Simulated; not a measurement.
# Quasiparticle gap of CsH (rocksalt (001) film, 3 layers), part 2 of 2

How far does one-shot GW move the LDA gap of CsH (rocksalt (001) film, 3 layers)?

LDA, then G0W0 on it, plane waves, PAW. Known limits of the many-body steps: finite bands, screening cutoff and k mesh; no spin-orbit coupling in G0W0; screening cutoff under 40 eV in some runs.

So far. Step 3 (Bands along the symmetry lines): Over mesh and path the gap is 2.133 eV, direct, at k = (0.500, 0.000, 0.000). The program's warnings for this run: xc potential rough in thin density.

## Step 4: G0W0 on the 4×4×1 mesh

G0W0 replaces the xc potential by a self-energy built once from the orbitals of the start. Levels are corrected in the window of bands that the input names, at points of the mesh.

This step: G0W0 on LDA, plane waves, PAW; PAW set soft_1.

input.yaml

```yaml
crystal:
  lattice:
    - [4.5085128368, 0.0, 0.0]
    - [0.0, 4.5085128368, 0.0]
    - [0.0, 0.0, 35.3]
  atoms:
    - { symbol: Cs, position: [0.0, 0.0, 0.4145195011] }
    - { symbol: H, position: [0.5, 0.5, 0.4155817221] }
    - { symbol: Cs, position: [0.5, 0.5, 0.5] }
    - { symbol: H, position: [0.0, 0.0, 0.5] }
    - { symbol: Cs, position: [0.0, 0.0, 0.5854804989] }
    - { symbol: H, position: [0.5, 0.5, 0.5844182779] }
  periodic: [true, true, false]
kpoints:
  mp_grid: { grid: [4, 4, 1] }
hamiltonian:
  xc: lda
  pseudopotentials: { kind: paw, paw: { folder: soft_1 }, xc_functional: pbe }
scf:
  occupations: { method: fixed }
  convergence: { dr2_threshold: 1.0e-10 }
gw:
  n_empty_bands: 853
  ecut_chi: 65.0
  qp_bands: [v2, c2]
  qp_kpoints: band_edges
  screening: { model: contour_deformation }
```

Launch:

```sh
$ dft run input.yaml --threads 2 --pin off --max-ram 92160MiB --backend cuda --events-out ev --progress --plain --runs-dir out --devices 1 --max-vram 13GiB
```

Numbers of over 12 decimals in the logs are rounded to 6 here.

Log:

```text
GPUs: using 1 of 1 available (devices: 1).
[...]
GPU FFT provider: cuFFT
GPU libraries: cuBLAS 13.8.2, cuFFT 12.4.0, cuSOLVER 12.3.4
Crystal: 6 atoms, lattice volume = 717.532 Å³
Basis set: ecut = 420 eV, 14101 PW (Γ)
Bands: 21, of which v1, the nominal top of the filled ones, is band 15 counted from 1 (14 counted from 0)
Symmetry: 16 space group operations
[...]
k-points: 6 of 16
[...]
GPU buffer pool allocated for 245760 grid points (all kernels)
[...]
SCF iter   1: F=—  HF=-16565.352221 eV  |F-HF|=—  |Δ(HF+E_count)|=         —  Δρ=2.21e-2  dr2=7.00e0  ethr=3.10e-3  ⟨swp⟩=8.8  Hψ=813  notcnv=0  defer=22
[...]
SCF iter   9: F=-16562.640007 eV  HF=-16562.640007 eV  |F-HF|=9.09e-11  |Δ(HF+E_count)|=  7.09e-10  Δρ=1.12e-7  dr2=9.28e-11  ethr=1.00e-12  ⟨swp⟩=20.8  Hψ=1189  notcnv=0
SCF 1 converged in 9 iterations: F = -16562.640007 eV  dr2 = 9.28e-11
[...]
the band table was solved once the SCF had ended and its energy, with any forces and stress, was formed, with the checks that follow a solve (945 applications of the Hamiltonian). They found nothing against the state; the energy, forces and stress were not computed again (output.eigenvalues in the input reference)
[...]
WARN: eigensolver did not converge (k=5): 2 band(s) unlocked after 6 eigensolves, warm-restarted (20 sweeps on the last) at ethr=1.27e-11 eV (storage-precision floor; scheduled 1.00e-12 eV) (lowest unlocked band 870, counted from 0; max residual 3.54e-5 eV among the unlocked bands, 3.65e-5 eV over every band; other slots of this pass that fall short are told together in one closing line; warning suppressed until the next SCF loop or pass starts)
G₀W₀ screening: q 1/6
[... further progress lines ...]
SCF converged after 9 iterations
Free energy (F): -16562.640007 eV
[...]
Internal energy: -16562.640007 eV  (E = F + TS)
E sigma→0 (E₀):  -16562.640007 eV
Fermi energy:    -3.306106 eV
[...]
--- Band table (eV; the first three rows and the last of 6) ---
  k-point 0: bands = [... 11 lower, -11.3331, -5.0404, -4.5483, -4.4114, -0.7434 (-0.7447°), -0.7314 (-0.7328°), -0.4655 (-0.4654°), 0.2641, ... 2 higher]
  k-point 1: bands = [... 11 lower, -11.3427, -4.4793, -4.1262, -3.9212, -0.6807 (-0.6808°), -0.5913 (-0.5915°), -0.1019 (-0.1032°), 0.0092 (0.0075°), ... 2 higher]
  k-point 2: bands = [... 11 lower, -11.3660, -3.7864, -3.6722, -3.3061, -1.1731, -1.1700, -0.4973, 0.0463 (0.0463°), ... 2 higher]
  k-point 5: bands = [... 11 lower, -11.5378, -4.5212, -4.4181, -4.0524, -0.2495, -0.2495, 0.5864, 0.5864, ... 2 higher]
  ° read free of the cell's end (the report's vacuum.weakly_bound_levels)
--- G₀W₀: contour deformation, 6 samples at zero and on the imaginary axis and 1 off it, 16 q-points, 853 empty bands' worth ---
  eigenvalues of the whole cell's RPA ε∞ on this k-mesh (on a slab, of 1 + 4πα/V) = 1.1836, 1.5977, 1.5977; static W/v taken at q = 0 is 0.723858
  band pass: the eigensolver left bands unlocked in 1 slot; of largest residual, k=5: 1 band unlocked, the lowest band 871 (counted from 1), max residual 3.65e-5 eV over all its bands; `*` marks the rows of those k-points, and any row can be off: every row's sums read bands of every k-point
  bands read: the sum over 868 bands ends inside a degenerate multiplet in 1 slot, whose members it reads at an even weight; the widest, k=5: bands 868 to 869 (counted from 1) at 1/2 each
  gw.qp_kpoints: band_edges: 6 of 6 stored k-points solved, in 2 passes; an edge of the gap read off the rows below is read off those points alone
  `?` marks the rows in doubt; gw_qp.tsv's column doubts and the gw_qp event give each row's grounds
    ik  band        ε_KS         Σx   Σc(E_QP)       V_xc       Z   E_QP_lin       E_QP  E_QP is
     0    14     -4.5483   -12.9678     2.2107    -9.4518  0.7198    -5.9629    -5.8535  root ?
     0    15     -4.4114   -12.7477     2.0481    -9.4196  0.7229    -5.7996    -5.6914  root ?
     0    16     -0.7434    -1.2955    -1.3648    -3.2480  0.8766    -0.1482    -0.1558  root
     0    17     -0.7314    -1.2105    -1.3380    -3.1173  0.8797    -0.1555    -0.1627  root
     1    14     -4.1262   -13.2552     2.0455    -9.8902  0.7314    -5.5372    -5.4457  root
     1    15     -3.9212   -13.0241     1.8601    -9.8671  0.7371    -5.3038    -5.2181  root
     1    16     -0.6807    -2.5885    -2.3031    -5.8431  0.8403     0.2966     0.2708  root
     1    17     -0.5913    -2.5317    -2.0365    -5.4324  0.8437     0.2928     0.2729  root
     2    14     -3.6722   -13.6404     1.9488   -10.3639  0.7358    -5.0881    -4.9999  root
     2    15     -3.3061   -13.7440     1.8522   -10.5496  0.7441    -4.7246    -4.6483  root
     2    16     -1.1731    -3.5133    -2.8919    -7.5307  0.8218    -0.0109    -0.0477  root
     2    17     -1.1700    -3.5275    -2.8736    -7.5541  0.8231     0.0223    -0.0170  root
     3    14     -4.0536   -13.3941     2.0715    -9.9926  0.7305    -5.4769    -5.3835  root
     3    15     -3.7719   -13.3354     1.9312   -10.0762  0.7364    -5.1863    -5.0999  root
     3    16     -0.3722    -2.4439    -2.2702    -5.6752  0.8415     0.6160     0.5889  root
     3    17     -0.3060    -2.5700    -2.2494    -5.7684  0.8403     0.6689     0.6430  root
     4    14     -4.0672   -13.1723     2.0855    -9.7662  0.7241    -5.4899    -5.3877  root ?
     4    15     -3.7080   -13.3157     1.9517   -10.0308  0.7350    -5.1305    -5.0412  root
     4    16     -0.4615    -3.8670    -3.1056    -8.1681  0.8128     0.7838     0.7340  root
     4    17     -0.3949    -3.5771    -2.9213    -7.6600  0.8175     0.8132     0.7667  root
     5    14     -4.4181   -12.8373     2.2578    -9.2761  0.7103    -5.8435    -5.7214  root * ?
     5    15     -4.0524   -13.0754     2.0960    -9.6509  0.7242    -5.4836    -5.3809  root * ?
     5    16     -0.2495    -3.5994    -3.2214    -8.0529  0.8086     1.0390     0.9826  root *
     5    17     -0.2495    -3.5994    -3.2214    -8.0529  0.8086     1.0390     0.9826  root *
```

Wall time 29 s (1 × NVIDIA H100 80GB HBM3 (shared by 6 runs) with 2 threads of AMD EPYC 7R13 (Zen 3), shared host); peak memory 3.5 GiB.

Numbers from this step:

```yaml
bands_summed: 868
plane_waves_in_the_screening_matrix: 823
q_points_in_the_mesh: 16
g0w0_gap_over_the_corrected_points: 4.486 eV
k_of_the_valence_top: 0, -0.5, 0
k_of_the_conduction_bottom: 0, 0, 0
starting_gap_on_the_mesh: 2.133 eV
z_at_the_valence_top: 0.7441
z_at_the_conduction_bottom: 0.8797
least_direct_g0w0_gap_over_the_corrected_points: 4.601 eV
```

Over all 6 irreducible mesh points the G0W0 gap is 4.486 eV, from k = (0.000, -0.500, 0.000) to k = Γ. The LDA gap of this run on the mesh is 2.133 eV. Other states bound it: the two that bound the G0W0 gap lie 2.575 eV apart in LDA, so state for state the correction is 4.486 − 2.575 = +1.911 eV, while gap against gap it is 4.486 − 2.133 = +2.353 eV. The program's warnings for this run: eigensolver not converged. The program marks 5 of the 24 corrected levels as in doubt (energies apart), neither edge state among them.

Labels follow the order of the start: v1 is the top filled band, c1 the lowest empty one; levels that stay degenerate share a row, the window can cut a multiplet, doubted levels are not marked in this list, bands outside the window were not corrected, and the list may be a part of the corrected levels. The levels before and after the correction (eV, zero at the valence-band top of each column):

|  | conduction bottom | valence top |
| --- | --- | --- |
| Kohn-Sham | 2.13 | 0.00 |
| G0W0 | 4.49 | 0.00 |

|  | level | occupation | energy (eV) |
| --- | --- | --- | --- |
| Kohn-Sham | Γ v2 | 2 | -1.242 |
| Kohn-Sham | Γ v1 | 2 | -1.105 |
| Kohn-Sham | Γ c1 | 0 | 2.563 |
| Kohn-Sham | Γ c2 | 0 | 2.575 |
| Kohn-Sham | (0 -0.5 0) v2 | 2 | -0.366 |
| Kohn-Sham | (0 -0.5 0) v1 | 2 | 0.000 |
| Kohn-Sham | (0 -0.5 0) c1 | 0 | 2.133 |
| Kohn-Sham | (0 -0.5 0) c2 | 0 | 2.136 |
| G0W0 | Γ v2 | 2 | -1.205 |
| G0W0 | Γ v1 | 2 | -1.043 |
| G0W0 | Γ c1 | 0 | 4.493 |
| G0W0 | Γ c2 | 0 | 4.486 |
| G0W0 | (0 -0.5 0) v2 | 2 | -0.352 |
| G0W0 | (0 -0.5 0) v1 | 2 | 0.000 |
| G0W0 | (0 -0.5 0) c1 | 0 | 4.601 |
| G0W0 | (0 -0.5 0) c2 | 0 | 4.631 |

The parts of the quasiparticle energy for the two states that bound the G0W0 gap, in eV on the run's own scale (QP = start + Σx + Σc − Vxc, with Σc at the quasiparticle energy):

| edge | k | band | start | Σx | Σc | Vxc | Z | QP |
| --- | --- | --- | --- | --- | --- | --- | --- | --- |
| valence top | (0.000, -0.500, 0.000) | 15 | −3.306 | −13.744 | 1.852 | −10.550 | 0.744 | −4.648 |
| conduction bottom | Γ | 17 | −0.731 | −1.210 | −1.338 | −3.117 | 0.880 | −0.163 |

## Step 5: Spin-orbit coupling in LDA

This run has two-component orbitals with spin-orbit coupling.

This step: DFT, LDA with spin-orbit coupling, plane waves, PAW; PAW set soft_1.

input.yaml

```yaml
crystal:
  lattice:
    - [4.5085128368, 0.0, 0.0]
    - [0.0, 4.5085128368, 0.0]
    - [0.0, 0.0, 35.3]
  atoms:
    - { symbol: Cs, position: [0.0, 0.0, 0.4145195011] }
    - { symbol: H, position: [0.5, 0.5, 0.4155817221] }
    - { symbol: Cs, position: [0.5, 0.5, 0.5] }
    - { symbol: H, position: [0.0, 0.0, 0.5] }
    - { symbol: Cs, position: [0.0, 0.0, 0.5854804989] }
    - { symbol: H, position: [0.5, 0.5, 0.5844182779] }
  periodic: [true, true, false]
kpoints:
  mp_grid: { grid: [4, 4, 1] }
  band_path:
    path: [[0.0, 0.0, 0.0], [0.5, 0.0, 0.0], [0.5, 0.5, 0.0], [0.0, 0.5, 0.0]]
    npoints: 1
hamiltonian:
  xc: lda
  pseudopotentials: { kind: paw_fr, paw: { folder: soft_1 }, xc_functional: pbe }
scf:
  occupations: { method: fixed }
  n_extra_bands: 12
magnetization:
  noncollinear: true
  spin_orbit: true
output:
  eigenvalues: true
  forces: true
  stress: true
```

Log:

```text
[...]
GPUs: using 1 of 1 available (devices: 1).
[...]
non-collinear run that drives no moment, with spin-orbit: no starting moment large enough to seed its density (crystal.atoms[].spin), no starting occupations that ask for one, no magnetisation constraint and no magnetic field, so the semilocal B_xc is pinned to zero
[...]
GPU FFT provider: cuFFT
GPU libraries: cuBLAS 13.8.2, cuFFT 12.4.0, cuSOLVER 12.3.4
Crystal: 6 atoms, lattice volume = 717.532 Å³
Basis set: ecut = 420 eV, 14101 PW (Γ)
Bands: 42, of which v1, the nominal top of the filled ones, is band 30 counted from 1 (29 counted from 0)
Symmetry: 16 space group operations + 16 with time reversal
[...]
k-points: 6 of 16
Projection manifold: j_resolved (fully-relativistic pseudo-atomic orbitals)
[...]
GPU buffer pool allocated for 245760 grid points (all kernels)
[...]
SCF iter   1: F=—  HF=-16577.675811 eV  |F-HF|=—  |Δ(HF+E_count)|=         —  Δρ=2.21e-2  dr2=7.03e0  dr2_m=0.00e0 (ungated)  ethr=3.10e-3  |M|=0.00e0 ∫|m|=0.00e0 μB  |m|>n=0.0e0 m-floor=0.0e0 τ_xc=0.0e0  β_m=0.30  ⟨swp⟩=9.3  Hψ=685  notcnv=0  defer=48
[...]
spin=Noncollinear: Resta preconditioning applied to the charge; magnetization (m_x, m_y, m_z) channels mix plain (no charge-response kernel on spin).
[...]
site 2: m = (+0.0000, +0.0000, +0.0000) μB, |m| = 0.0000 μB  (R = 1.23 Å)
  site 3: m = (+0.0000, +0.0000, +0.0000) μB, |m| = 0.0000 μB  (R = 1.24 Å)
  site 4: m = (+0.0000, +0.0000, +0.0000) μB, |m| = 0.0000 μB  (R = 1.24 Å)
  site 5: m = (+0.0000, +0.0000, +0.0000) μB, |m| = 0.0000 μB  (R = 1.23 Å)
Free energy (F): -16574.950863 eV
[...]
Internal energy: -16574.950863 eV  (E = F + TS)
E sigma→0 (E₀):  -16574.950863 eV
Fermi energy:    -3.307451 eV
[...]
--- Forces (eV/Å), atoms counted from 1 ---
  atom   1  Cs     0.00000000     0.00000000     0.00245773
  atom   2  H      0.00000000     0.00000000    -0.00223881
  atom   3  Cs     0.00000000     0.00000000     0.00000000
  atom   4  H      0.00000000     0.00000000     0.00000000
  atom   5  Cs     0.00000000     0.00000000    -0.00245773
  atom   6  H      0.00000000     0.00000000     0.00223881
  max |Σ_I F_I| component: 5.22e-30 eV/Å
--- 2D stress c σ (N/m, compression-positive) ---
       -1.511197       0.000000       0.000000
        0.000000      -1.511197       0.000000
        0.000000       0.000000       0.000000
  P = ½ c Tr σ = -1.5112 N/m
--- Band table (eV; the first three rows and the last of 6) ---
  k-point 0: bands = [... 26 lower, -4.5501, -4.5501, -4.4120, -4.4120, -0.7459 (-0.7471°), -0.7459 (-0.7471°), -0.7343 (-0.7357°), -0.7343 (-0.7357°), ... 8 higher]
  k-point 1: bands = [... 26 lower, -4.1280, -4.1280, -3.9218, -3.9218, -0.6842 (-0.6843°), -0.6842 (-0.6843°), -0.5922 (-0.5924°), -0.5922 (-0.5924°), ... 8 higher]
  k-point 2: bands = [... 26 lower, -3.6738, -3.6738, -3.3075, -3.3075, -1.1760, -1.1760, -1.1684, -1.1684, ... 8 higher]
  k-point 5: bands = [... 26 lower, -4.4209, -4.4209, -4.0555, -4.0555, -0.2675, -0.2675, -0.2358, -0.2358, ... 8 higher]
  ° read free of the cell's end (the report's vacuum.weakly_bound_levels)
[key lines of the parts left out:]
SCF converged after 8 iterations
Magnetization: |M| = 0.0000 μB,  M = (+0.0000, +0.0000, +0.0000) μB
```

Elapsed: 12 s, on 1 × NVIDIA H100 80GB HBM3 (shared by 6 runs) with 2 threads; peak memory 1.1 GiB.

Numbers from this step:

```
gap                             : 2.131 eV
valence top at                  : X
conduction bottom at            : X
least direct gap                : 2.131 eV
cell height                     : 35.3 Å
thickness between outer atoms   : 6.035 Å
ionisation potential (top face) : 3.307 eV
electron affinity (top face)    : 1.176 eV
```

Over mesh and listed points the gap is 2.131 eV, direct, at k = (0.500, 0.000, 0.000). LDA+SOC against LDA: 2.131 − 2.133 = −0.002 eV, with the same mesh, set of files (read in its fully relativistic form for the spin-orbit run) and cutoff, and both edges at the same k points. The spin-orbit run sees mesh and listed points alone, so its gap is an upper bound: the coupling can move an edge off these points, and the change over the zone, its sign included where it is small, is not known.

## Step 6: Side by side

Each gap is the least one over the points named; times are wall times on shared hosts, not benchmarks. A G0W0 time includes the run's own self-consistent start. Runs with listed points see these and the mesh alone, so an edge that moves elsewhere is missed. Rows marked * are further runs, not shown as steps, whose inputs differ from the G0W0 step on the same start in the columns given; solver thresholds can differ too. Symmetry makes (0.500, 0.000, 0.000) and (0.000, -0.500, 0.000) one point.

| level | mesh | files, cutoff | bands summed, screening | points | gap (eV) | valence top | conduction bottom | least direct gap (eV) | time |
| --- | --- | --- | --- | --- | --- | --- | --- | --- | --- |
| LDA | 4×4×1 | soft_1 PAW, 420 eV | - | mesh and path | 2.133 | (0.500, 0.000, 0.000) | (0.500, 0.000, 0.000) | 2.133 | 8.8 s |
| LDA+SOC | 4×4×1 | soft_1 PAW, 420 eV | - | mesh and listed points | 2.131 | (0.500, 0.000, 0.000) | (0.500, 0.000, 0.000) | 2.131 | 12 s |
| G0W0@LDA* | 4×4×1 | soft_1 PAW, 420 eV | 366, 36 eV | all 6 irreducible mesh points | 4.321 | (0.000, -0.500, 0.000) | Γ | 4.487 | 26 s |
| G0W0@LDA | 4×4×1 | soft_1 PAW, 420 eV | 868, 65 eV | all 6 irreducible mesh points | 4.486 | (0.000, -0.500, 0.000) | Γ | 4.601 | 29 s |

## Step 7: Summary of results

```
LDA gap over mesh and path                      : 2.133 eV, direct, at k = (0.500, 0.000, 0.000)
G0W0@LDA gap over all 6 irreducible mesh points : 4.486 eV, from k = (0.000, -0.500, 0.000) to k = Γ
LDA+SOC gap over mesh and listed points         : 2.131 eV
GW settings                                     : 4×4×1 mesh, 853 empty bands, screening to 65 eV, PAW set soft_1 files
known limits                                    : finite bands, screening cutoff and k mesh; no spin-orbit coupling in G0W0; screening cutoff under 40 eV in some runs
```

**Reading.** Over all 6 irreducible mesh points the G0W0 gap is 4.486 eV, from k = (0.000, -0.500, 0.000) to k = Γ. The LDA gap of this run on the mesh is 2.133 eV. Other states bound it: the two that bound the G0W0 gap lie 2.575 eV apart in LDA, so state for state the correction is 4.486 − 2.575 = +1.911 eV, while gap against gap it is 4.486 − 2.133 = +2.353 eV. The valence state moves by −4.648 − (−3.306) = −1.342 eV and the conduction state by −0.163 − (−0.731) = +0.568 eV, on the run's own scale; with 366 bands the edge states move by −1.150 and +0.597 eV, so the split between the edges depends on the bands and cutoff. Both edges that LDA shows over mesh and path lie at k points where levels were corrected. G0W0 has the conduction bottom at another k point than that. Levels at other points were not corrected, so a lower G0W0 gap elsewhere in the zone is not ruled out. From 366 bands and 36 eV to 868 bands and 65 eV the gap moves by 4.486 − 4.321 = +0.165 eV; bands and screening cutoff rise together, so their parts are not told apart. Two runs can't test a law of convergence, so the limit is not known. LDA+SOC against LDA: 2.131 − 2.133 = −0.002 eV, with the same mesh, set of files (read in its fully relativistic form for the spin-orbit run) and cutoff, and both edges at the same k points. The spin-orbit run sees mesh and listed points alone, so its gap is an upper bound: the coupling can move an edge off these points, and the change over the zone, its sign included where it is small, is not known. What spin-orbit coupling does to the G0W0 levels was not computed, so no sum with the G0W0 gap is formed. For the G0W0 step: the program's warnings for this run: eigensolver not converged. The program marks 5 of the 24 corrected levels as in doubt (energies apart), neither edge state among them. The G0W0 runs are scalar-relativistic. No pair of G0W0 runs that differ in the mesh alone is shown (4×4×1 is a supercell whose nearest images lie 18 Å apart), so the error from the mesh is not known here. G0W0 is shown with one set of atomic data (soft_1 PAW), so the error from the files is not known here. A screening cutoff under 40 eV is crude: G0W0@LDA with 366 bands at 36 eV.

[Paths, hosts, dates, memory and timing lines, banners, echoed tables and standing remarks are left out of the program output.]

[Logs are printed without paths, hosts, clocks, repeated set-up lines and the standing remarks that a program may print on its own settings, such as how far it seeks lower states.]

[Runs of the session that timed out or met a known fault of the program may be left out.]

[Cells called generated may have been cut or substituted from an entry of the Crystallography Open Database or the Materials Project.]

[Hosts, paths, dates, database ids (printed as entryN), source tags and the programs' standing remarks are cut or masked in the printed files.]
